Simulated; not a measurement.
# Photoemission of OH on a BN sheet in every 6 sites, part 3 of 3

What would XPS and angle-resolved spectra of OH on a BN sheet in every 6 sites look like?

DFT, PBEsol, plane-wave PAW, default files, scalar-relativistic (the session's first sound run).

So far, work function, upper face (eV): step 3 (relaxation) 6.42; step 4 (bands, DOS and potential) 6.42.

## Step 6: With RPBE

This step: DFT, RPBE, plane-wave PAW, default files, scalar-relativistic.

The run is repeated with RPBE on the same cell, to see how much the levels hang on the functional.

Input file input.yaml:

```yaml
crystal:
  lattice:
    - [3.768, 2.1754558143, 0.0]
    - [-3.768, 2.1754558143, 0.0]
    - [0.0, 0.0, 16.6039613153]
  atoms:
    - { symbol: H, position: [0.516021808, 0.3209294944, 0.5608907024], spin: 0.3 }
    - { symbol: O, position: [0.3115039866, 0.3256389614, 0.5382799878], spin: 0.3 }
    - { symbol: B, position: [0.3170079534, 0.3244480823, 0.4490218999], spin: 0.3 }
    - { symbol: B, position: [0.6524533151, 0.9916945515, 0.4217716127], spin: 0.3 }
    - { symbol: "N", position: [0.3178585998, -0.0128194078, 0.4231045539], spin: 0.3 }
    - { symbol: "N", position: [0.979918972, 0.3244079427, 0.4235928228], spin: 0.3 }
    - { symbol: B, position: [-0.0147526984, 0.6572238667, 0.421784418], spin: 0.3 }
    - { symbol: "N", position: [0.6551117265, 0.6616548227, 0.4230004344], spin: 0.3 }
magnetization:
  spin_polarized: true
kpoints:
  mp_grid: { grid: [12, 12, 1] }
scf:
  occupations: { method: fermi_dirac, width: 0.03 }
  n_extra_bands: 8
hamiltonian:
  xc: rpbe
  pseudopotentials: { kind: paw }
output:
  forces: true
  write_potential: true
  volumetric_format: []
  eigenstates:
    kpoints:
      - [0.0, 0.0, 0.0]
      - [-0.05, 0.0, 0.0]
      - [-0.1, 0.0, 0.0]
      - [-0.15, 0.0, 0.0]
      - [-0.2, 0.0, 0.0]
      - [-0.25, 0.0, 0.0]
      # [... 39 more points ...]
      - [0.0, -0.1, 0.0]
      - [0.0, -0.05, 0.0]
    e_range: [-10.0, 5.0]
    unfold: { supercell_matrix: [[2, 1, 0], [-1, 1, 0], [0, 0, 1]] }
efield:
  axis: 3
  dipole_correction: true
```

On the command line:

```console
$ dft run input.yaml --threads 4 --pin off --max-ram 6144MiB --backend cpu --events-out ev --progress --plain --runs-dir out
```

It took 79 s on 4 threads of Arm Neoverse V1, shared host; peak memory 1.1 GiB; 5.2 min of CPU time.

Numbers from this step:

* free energy: -2218.1827 eV
* energy at zero smearing: -2218.1805 eV
* smearing term TS: 0.004362 eV
* Fermi energy: -3.481 eV
* magnetization: 0.9999 μB
* absolute magnetization: 1.147 μB
* site moments: 1.31e-4, 0.07420, -0.008497, -0.01174, 0.1660, 0.1295, -0.01175, 0.1679 μB
* work function, upper face: 6.297 eV
* work function, lower face: 5.735 eV

A(k,E), total, spin up over k along the path and E. Zero: Fermi level.

Ten even steps from '_' (0.00 eV⁻¹) to '@' (1.41 eV⁻¹), each cell a mean:
```
==--..________________::++--__________________________..--==
____________________________________________________________
____________________________________________________________
____________________________________________________________
____________________________________________________________
____________________________________________________________
____________________________________________________________
##**--::..............--==--::________________....::====**##
..::++++::..____..::++######**==::--====++**######++++==::::
......::++==----++++####**##++==++::____..........--::::::..
......::--==--++++++==::....==**--++****++======--..........
++====::..--##==--%%##******%%@@++::==============--....--==
______::--....++@@==__________..%%%%--______....::..::::____
______....--**##**--..________::++++++%%##++==--::==::______
........--%%****--==++********++--++--..::------**--::......
__::----**..**::__......__..::..__::**..____....__====--::__
::..--==::**::..______..::..__________==--::____..__----..::
__--++==--::--....::..______..::------==::::::::::::::==++__
@@**::--**::__....__..........________--::____________..++@@
%%%%##==______________......______..____++==__________..**%%
__________________________________________==##==++##%%##::__
____________________________________________..----..________
```
Columns: k along the path (Å⁻¹) from 0 to 3.95; rows upwards: E (eV) from -9.7 to 4.7.

Peaks of A(k,E) at the labelled points: for each region the eleven nearest the zero at most, each over 6 % of that point's highest, less those above the energy where the solved bands run out; weight and spread sum the levels within three half widths or 0.3 eV, so near peaks share levels. Peaks of the spectral function:

```
point  weight on  E (eV)  A (1/eV)  weight near the peak  rms spread of levels (eV)
    K      total    -4.3     0.682                 0.157                          0
    K      total    -2.7     1.613                 0.916                      0.107
    K      total   -2.52     2.059                 0.916                      0.107
    K      total   -2.16     1.198                 0.557                      0.152
    K      total    -1.4      0.74                 0.269                      0.111
    K      total   -1.18      0.63                  0.41                      0.219
    K      total   -0.88     0.727                 0.317                      0.149
    K      total   -0.58     0.943                 0.544                      0.138
    K      total    -0.2     2.383                 0.796                      0.052
    K      total    0.44     1.911                 0.862                      0.113
    K      total    0.66     1.994                 0.862                      0.113
    Γ      total    -4.3     2.858                 0.686                          0
    Γ      total    -2.7      2.05                 1.168                      0.108
    Γ      total   -2.52     2.673                 1.168                      0.108
    Γ      total   -2.16     2.167                 0.886                      0.152
    Γ      total    -1.4     3.256                 1.463                      0.112
    Γ      total   -1.18     3.672                 2.179                      0.208
    Γ      total   -0.88      3.32                 1.366                       0.15
    Γ      total   -0.58      2.94                 0.913                      0.134
    Γ      total   -0.28     1.547                 0.409                       0.05
    Γ      total    0.44     0.787                 0.276                       0.11
    Γ      total    0.66     0.555                 0.276                       0.11
    M      total   -4.24     1.545                 0.614                      0.072
    M      total   -3.86     0.822                 0.267                      0.083
    M      total    -3.7     0.724                 0.267                      0.083
    M      total   -3.12     1.193                 0.814                      0.134
    M      total   -2.84      2.44                 0.814                      0.134
    M      total   -2.48      1.32                 0.267                          0
    M      total   -2.16     1.811                 0.411                          0
    M      total   -1.72     1.649                 0.387                          0
    M      total   -1.14      1.16                 0.255                          0
    M      total   -0.64      3.27                 0.908                      0.031
    M      total    0.18     2.802                 0.692                          0
```

From the Fermi level. The planar mean, electrostatic potential by z:

```
z (Å)  planar mean, electrostatic potential (eV)
  0.0                                       5.97
  0.5                                       5.80
  1.0                                       5.74
  1.5                                       5.74
  2.0                                       5.74
  2.5                                       5.73
  3.0                                       5.73
  3.5                                       5.73
  4.0                                       5.73
  4.5                                       5.72
  5.0                                       5.66
  5.5                                       5.38
  6.0                                       3.89
  6.5                                      -5.06
  7.0                                      -20.7
  7.5                                      -11.0
  8.0                                       1.33
  8.5                                       2.86
  9.0                                       1.30
  9.5                                       3.69
 10.0                                       5.96
 10.5                                       6.24
 11.0                                       6.29
 11.5                                       6.30
 12.0                                       6.30
 12.5                                       6.30
 13.0                                       6.30
 13.5                                       6.30
 14.0                                       6.30
 14.5                                       6.30
 15.0                                       6.30
 15.5                                       6.30
 16.0                                       6.17
```

Levels are drawn here with a half width of 0.08 eV, so heights of A(k,E) don't compare between steps with other widths.

Side by side:

```
                      quantity  this run  base run  difference
work function, upper face (eV)    6.2971    6.4204      -0.123
work function, lower face (eV)     5.735    5.9948      -0.260
```

The two runs differ clearly in the work function, lower face: 5.74 eV against 5.99 eV.

The cell carries a net spin moment of 1.00 μB and an absolute one of 1.15 μB.

## Step 7: Constant-energy maps

This step: DFT, PBEsol, plane-wave PAW, default files, scalar-relativistic.

Analysers record intensity over the zone at fixed energy, so the same weights are taken on a square grid of wave vectors.

input.yaml, the sections that differ from step 6:

```yaml
scf:
  occupations: { method: fermi_dirac, width: 0.03 }
  n_extra_bands: 7
hamiltonian:
  xc: pbesol
  pseudopotentials: { kind: paw }
output:
  forces: true
  write_potential: true
  volumetric_format: []
  eigenstates:
    kpoints:
      - [0.3058387, 0.4539491, 0.0]
      - [0.4400956, 0.3196922, 0.0]
      - [-0.4256475, 0.1854353, 0.0]
      - [-0.2913906, 0.0511784, 0.0]
      - [-0.1571337, -0.0830785, 0.0]
      - [-0.0228768, -0.2173354, 0.0]
      # [... 137 more points ...]
      - [-0.1342569, 0.1342569, 0.0]
      - [0.0, 0.0, 0.0]
    e_range: [-3.0, 1.5]
    unfold: { supercell_matrix: [[2, 1, 0], [-1, 1, 0], [0, 0, 1]] }
# crystal, magnetization, kpoints, efield: as in step 6
```

Run time: 1.8 min. Hardware: 4 threads; peak memory 1.2 GiB.

Numbers from this step:

```yaml
free_energy: -2175.6658 eV
energy_at_zero_smearing: -2175.6636 eV
smearing_term_ts: 0.004373 eV
fermi_energy: -3.674 eV
magnetization: 0.9986 μB
absolute_magnetization: 1.120 μB
site_moments: 1.26e-4, 0.07643, -0.007956, -0.009817, 0.1614, 0.1262, -0.009825, 0.1631 μB
work_function_upper_face: 6.420 eV
work_function_lower_face: 5.995 eV
```

A(k, E = +0.00 eV), total over kx and ky. Zero: Fermi level; centre [0, 0, 0]; axes [1, 0, 0], [0, 1, 0].

Ten even steps from '_' (0.10 eV⁻¹) to '@' (2.04 eV⁻¹):
```
..==....::....==++==__..::..%%::--
______%%--..--::::....------..____
______==----....::::--::--@@______
::::%%::--..__==**++::::==....==..
::====....____--..--____....====::
::::..::##--____..____::##==::--..
__....@@..::__________..::++....__
++--##--::____............__..++--
----@@__________::__________@@----
--++..__............____::--##--++
__....++::..__________::..@@....__
..--::==##::____..____--##::..::::
::====....____--..--____....====::
..==....==::::++**==__..--::%%::::
______@@--::--::::....----==______
____..------....::::--..--%%______
--::%%..::..__==++==....::....==..
```
Columns: kx (Å⁻¹) from -1.79 to 1.79; rows upwards: ky (Å⁻¹) from -1.79 to 1.79.

A(k, E = -0.50 eV), total over kx and ky. Zero: Fermi level; centre [0, 0, 0]; axes [1, 0, 0], [0, 1, 0].

Ten even steps from '0' (0.30 eV⁻¹) to '9' (2.63 eV⁻¹):
```
21551154236114340
10221268632219710
01891113564213200
03341164244113512
12834531211168510
37472122100115842
65553122102213767
43851110320112157
11210003830001211
75121102301115834
76731220122135556
24851100122127473
01586111213543821
21531144246114330
00231246531119810
01791223686212201
04341163245115512
```
Columns: kx (Å⁻¹) from -1.79 to 1.79; rows upwards: ky (Å⁻¹) from -1.79 to 1.79.

Levels are drawn here with a half width of 0.1 eV, so heights of A(k,E) don't compare between steps with other widths.

In the map at +0.00 eV the intensity peaks 1.34 Å⁻¹ from the map's centre (the map runs past the first zone), and 38 % of the points pass 30 % of that peak; the grid step of 0.22 Å⁻¹ is coarse against sharp contours.

## Step 8: What came out

| Item | Value |
| --- | --- |
| work function | 6.42 eV (other face 5.99 eV) |

The Fermi level of OH on a BN sheet in every 6 sites lies 6.42 eV (other face 5.99 eV) below the vacuum. A full set of core levels wasn't obtained: the program found some holes in another magnetic state than the cell without them, and gave no levels for those. At 21.2 eV the valence spectrum has its highest listed peaks within 10.8 eV at 0.8 eV (O 2p), 2.4 eV (mixed, N 2p leading), 4.4 eV (N 2p), 6.6 eV (mixed, O 2p leading) and 8.1 eV (N 2p). At 1486.7 eV the valence spectrum has its highest listed peaks within 13 eV at 0.9 eV (O 2p), 2.5 eV (mixed, O 2s leading), 4.5 eV (mixed, O 2s leading), 6.7 eV (mixed, O 2p leading) and 8.1 eV (mixed, B 2s leading), and the deeper O 2s line at 18.9 eV is higher still. The shell named is the one with most of the intensity, cross sections included, not always the one with most states there. In the main run, from 1486.7 eV towards hard X-rays the N 2s share grows by 8 points, as its cross section falls more slowly with photon energy than those of the shells it gains on. With RPBE, the work function moves from 6.42 to 6.30 eV. The state is magnetic, reached from one typed start; no other magnetic start was tried. Small or evenly spaced maxima in the DOS and spectra can be ripples of the k-mesh. At this density the changes form an ordered array, so the bands, the Fermi level and the work function aren't those of a dilute defect.

[Logs are printed without paths, hosts, clocks, repeated set-up lines and the standing remarks that a program may print on its own settings, such as how far it seeks lower states.]

[Hosts, paths, dates, database ids (printed as entryN), source tags and the programs' standing remarks are cut or masked in the printed files.]

[Maps of the electrostatic potential energy from the program leave out the sawtooth potential of an applied field or a dipole correction, so their vacuum need not be flat; work functions include it.]
